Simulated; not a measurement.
# Simulated STM of Ir(100)-(2x1)-Mn, hollow site, part 2 of 2

Wanted: filled- and empty-state images of Ir(100)-(2x1)-Mn, hollow site.

Plane-wave DFT, PBEsol, built-in PAW (the session's first sound run).

So far. Step 2 (Relaxing the slab): The work function of the upper face is 3.90 eV.

### Step 3. Band densities for the images (continued)

Band density in the ca plane at fractional y = 0.500, with atoms of Ir and Mn within 0.2 Å of it.

Ten steps, logarithmic in the rise over the least value, from '0' (0.00 Å⁻³) to '9' (0.42 Å⁻³), each cell a mean:
```
23343321122112332112222211100000000000000000
34566652111124664311222110000000000000000000
36777874100146666421111100000000000000000000
46788885100156666521111000000000000000000000
35677763111135665421121100000000000000000000
23455431122113553212222111000000000000000000
23332211222101222112222211110000000000000000
23443321122112332112222122211000000000000000
34666652111134565311111455421000000000000000
35777874100146666521112798521000000000000000
36788885100146766531002799521000000000000000
35677763101135666421112677521000000000000000
23555531121123444212221233321000000000000000
23332211222101222112222122110000000000000000
```
Columns run along c (16.0 Å, from fractional 0.28 to 0.93 of the cell), rows up along a (5.4 Å). Atoms in or near the plane, at fractional coordinates: Ir at (0.34, 0.25), Ir at (0.34, 0.75), Ir at (0.50, 0.25), Ir at (0.50, 0.75), Mn at (0.64, 0.25).

By hand: a state at energy E under a flat barrier decays with κ = 0.512 √(barrier in eV) Å⁻¹. For the window at +0.05 V the mean barrier is 3.90 − (+0.03) = 3.87 eV, so κ = 1.01 Å⁻¹ for states at the zone centre; the fit gives 1.06 Å⁻¹. It is larger, as for states with momentum along the surface, which decay faster.

Over the biases and setpoints the corrugation runs from 0.49 to 1.3 Å.

### Step 4. A changed input

A run with a changed input: it repeats the earlier run that gave the images with kpoints.mp_grid.grid from [12, 22, 1] to [3, 6, 1]; its output block differs too.

File input.yaml:

```yaml
crystal:
  lattice:
    - [5.4305800795, 0.0, 0.0]
    - [0.0, 2.7152900398, 0.0]
    - [0.0, 0.0, 24.8735751702]
  atoms:
    - { symbol: Ir, position: [0.25, 0.5, 0.3417281168] }
    - { symbol: Ir, position: [0.75, 0.5, 0.3417281168] }
    - { symbol: Ir, position: [0.0, 0.0, 0.4189184678] }
    - { symbol: Ir, position: [0.5, 0.0, 0.4189184678] }
    - { symbol: Ir, position: [0.25, 0.5, 0.4962447795] }
    - { symbol: Ir, position: [0.75, 0.5, 0.495009562] }
    - { symbol: Ir, position: [-0.0076515186, 0.0, 0.5722367656] }
    - { symbol: Ir, position: [0.5076515186, 0.0, 0.5722367656] }
    - { symbol: Mn, position: [0.25, 0.5, 0.6366127323], spin: 3.5 }
magnetization:
  spin_polarized: true
kpoints:
  mp_grid: { grid: [3, 6, 1] }
hamiltonian:
  xc: pbesol
scf:
  occupations: { method: fermi_dirac, width: 0.05 }
  convergence: { dr2_threshold: 1.0e-09 }
  n_extra_bands: 20
efield:
  axis: 3
  dipole_correction: true
  ramp_position: 0.97
  ramp_width: 0.06
output:
  band_densities: [{ e_range: [-0.4, 0] }, { e_range: [0, 0.4] }]
  write_potential: true
  write_density: true
  volumetric_format: npy
```

Launch:

```console
$ dft run input.yaml --threads 4 --pin off --max-ram 6144MiB --backend cpu --events-out ev --progress --plain --runs-dir out
```

The job ended after 34 s (4 threads of Arm Neoverse V1, shared host; peak memory 1.3 GiB).

| quantity | this run | earlier run | difference |
| --- | --- | --- | --- |
| work function, upper face (eV) | 3.921 | 3.899 | 0.021 |
| work function, lower face (eV) | 5.701 | 5.652 | 0.049 |
| dipole along the normal (e·Å) | 0.1451 | 0.1428 | 0.0023 |
| total moment (μB) | 3.581 | 3.821 | -0.24 |
| decay constant at -0.4 V (Å⁻¹) | 1.151 | 1.098 | 0.053 |
| corrugation at -0.4 V, setpoint from 2.5 Å (Å) | 1.152 | 1.177 | -0.025 |
| decay constant at +0.4 V (Å⁻¹) | 1.180 | 1.042 | 0.14 |

What moves beyond 0.01 in its unit (for the dipole 0.5 % and 5e-5 e·Å, for corrugations under 0.1 Å a tenth of their size): decay constant at +0.4 V (+0.137 Å⁻¹), total moment (-0.24 μB), decay constant at -0.4 V (+0.0526 Å⁻¹), work function, lower face (+0.0493 eV) and dipole along the normal (+0.0023 e·Å), among others.

The change shows in the results, which are not taken further.

### Step 5. The same run with other settings

Another changed input: it repeats the earlier run that gave the images with total_charge to 1; its output block differs too.

Changes to input.yaml since step 4:

```diff
@@ -18,3 +18,3 @@
 kpoints:
-  mp_grid: { grid: [3, 6, 1] }
+  mp_grid: { grid: [12, 22, 1] }
 hamiltonian:
@@ -35 +35,2 @@
   volumetric_format: npy
+total_charge: 1
```

Run time: 0.02 s. Hardware: 4 threads; peak memory 0.032 GiB.

The program refused the input before any cycle.

The program's message: “Error: efield: with total_charge ≠ 0 without external_charges — the saw-weighted dipole of a charged cell depends on the ramp position (the isolated-slab reference a dipole correction restores does no …”

### Step 6. Outcome

| Property | Result |
| --- | --- |
| work function | 3.90 eV |
| filled states, sample bias -0.05 V, setpoint the mean density at 2.5 Å | corrugation 1.1 Å, highest 1.4 Å off the nearest upper atom (Mn) |
| filled states, sample bias -0.05 V, setpoint the mean density at 4 Å | corrugation 0.49 Å, highest 1.4 Å off the nearest upper atom (Mn) |
| filled states, sample bias -0.4 V, setpoint the mean density at 2.5 Å | corrugation 1.2 Å, highest 1.4 Å off the nearest upper atom (Mn) |
| filled states, sample bias -0.4 V, setpoint the mean density at 4 Å | corrugation 0.60 Å, highest 1.4 Å off the nearest upper atom (Mn) |
| filled states, sample bias -1.2 V, setpoint the mean density at 2.5 Å | corrugation 1.3 Å, highest over Mn |
| filled states, sample bias -1.2 V, setpoint the mean density at 4 Å | corrugation 0.69 Å, highest over Mn |
| empty states, sample bias +0.05 V, setpoint the mean density at 4 Å | corrugation 0.73 Å, highest 1.4 Å off the nearest upper atom (Mn) |
| empty states, sample bias +0.4 V, setpoint the mean density at 4 Å | corrugation 0.69 Å, highest 1.4 Å off the nearest upper atom (Mn) |
| empty states, sample bias +1.2 V, setpoint the mean density at 4 Å | corrugation 0.70 Å, highest 1.4 Å off the nearest upper atom (Mn) |

In words: The bright spots lie over a site between the upper atoms or, by bias and height, over Mn in the filled states and over a site between the upper atoms in the empty states, with corrugations from 0.49 to 1.3 Å. Between 3 and 5 Å the density falls as exp(−2κz) with κ from 0.96 to 1.15 Å⁻¹, so the current drops by a factor of 6.8 to 10.0 per ångström. A spin-polarised tip changes the corrugation; over all biases run the largest change is from 1.1 to 1.2 Å. Windows of 0.1 eV or less hold few states of the mesh, so their images are sensitive to sampling. The Tersoff-Hamann model takes an s-wave tip and leaves out forces between tip and sample. Images nearer than 3 Å are at the edge of what it can describe. The in-plane cell was held at the value typed in, not relaxed. The magnetic order is the one reached from the typed start; other orders were not compared. Spin-orbit coupling is left out, which matters for the bands of elements this heavy.

[Logs are printed without paths, hosts, clocks, repeated set-up lines and the standing remarks that a program may print on its own settings, such as how far it seeks lower states.]

[Hosts, paths, dates, database ids (printed as entryN), source tags and the programs' standing remarks are cut or masked in the printed files.]
